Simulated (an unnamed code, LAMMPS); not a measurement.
**What do other settings change for amorphous Si0.30C0.70 (96 atoms)?**

Density of this cell: 2.83 g/cm³. The cell holds 96 atoms: 29 Si and 67 C. Cell: a = 9.833 Å, b = 9.833 Å, c = 9.833 Å, α = 90.0°, β = 90.0°, γ = 90.0°. 96 atoms (29 Si, 67 C) placed at random at 2.83 g/cm³, melted at 4500 K for 10 ps at fixed volume with the Erhart-Albe potential (Erhart and Albe, Phys. Rev. B 71, 035211 (2005)). Quenched from 4500 K to 500 K at 50 K/ps and fixed volume, held 5 ps, then minimised at fixed cell.

Geometry: as built.

Reference run: Kohn-Sham DFT, PBE, PAW (set soft_2), plane waves (unnamed code), cutoff 420 eV, k-mesh 2×2×2, fermi-dirac smearing of 0.05 eV.

* r.m.s. force component: 0.9129 eV/Å
* pressure: -1.352 GPa
* spacing of highest filled and lowest empty level: 0.0135 eV
* SCF cycles: 9
* time: 82 s on 4 threads of AMD EPYC 7B13 (Zen 3), shared host

Q: Estimate how much each variant changes the results, and its time and memory.
- cutoff 600 eV
- own harder PAW set (820 eV)
- accuracy high
- scf.eigensolver.kind = "davidson"

Each row is set against the plane-wave reference (Kohn-Sham DFT, PBE, PAW (set soft_2), plane waves; r.m.s. force component 0.913 eV/Å). Energies are set beside the reference only for runs with its functional, potentials and electron count. The program adds a Pulay correction for the finite basis to its stress, so pressure follows the cutoff otherwise than in a code without one. Times are for 4 threads of AMD EPYC 7B13 (Zen 3), shared host. The reference's time includes ELF and grids, which some other runs skip.

| run | Δ force, r.m.s. (meV/Å) | share of r.m.s. force (%) | Δ energy (meV/atom) | Δ pressure (GPa) | cycles | time | host memory (GiB) |
| --- | --- | --- | --- | --- | --- | --- | --- |
| reference | - | - | - | - | 9 | 82 s | 6.2 |
| cutoff 600 eV | 0.421 | 0.0461 | -2.17 | -0.0048 | 9 | 2.5 min | 5.9 |
| own harder PAW set (820 eV) | 2.52 | 0.276 | - | -0.0077 | 12 | 3.9 min | 5.9 |
| accuracy high | 0.005 | 6.0e-4 | 0 | 0 | 11 | 91 s | 6.2 |
| scf.eigensolver.kind = "davidson" | 0.004 | 4.0e-4 | 0 | 0 | 9 | 1.9 min | 6.2 |

The change to own harder PAW set (820 eV) moves the forces by 2.5 meV/Å r.m.s. (0.28 %). Among numerical settings the force difference runs from 0.004 meV/Å (scf.eigensolver.kind = "davidson") to 0.42 meV/Å (cutoff 600 eV). 

[Hosts, paths, dates, database ids (printed as entryN), source tags and the programs' standing remarks are cut or masked in the printed files.]
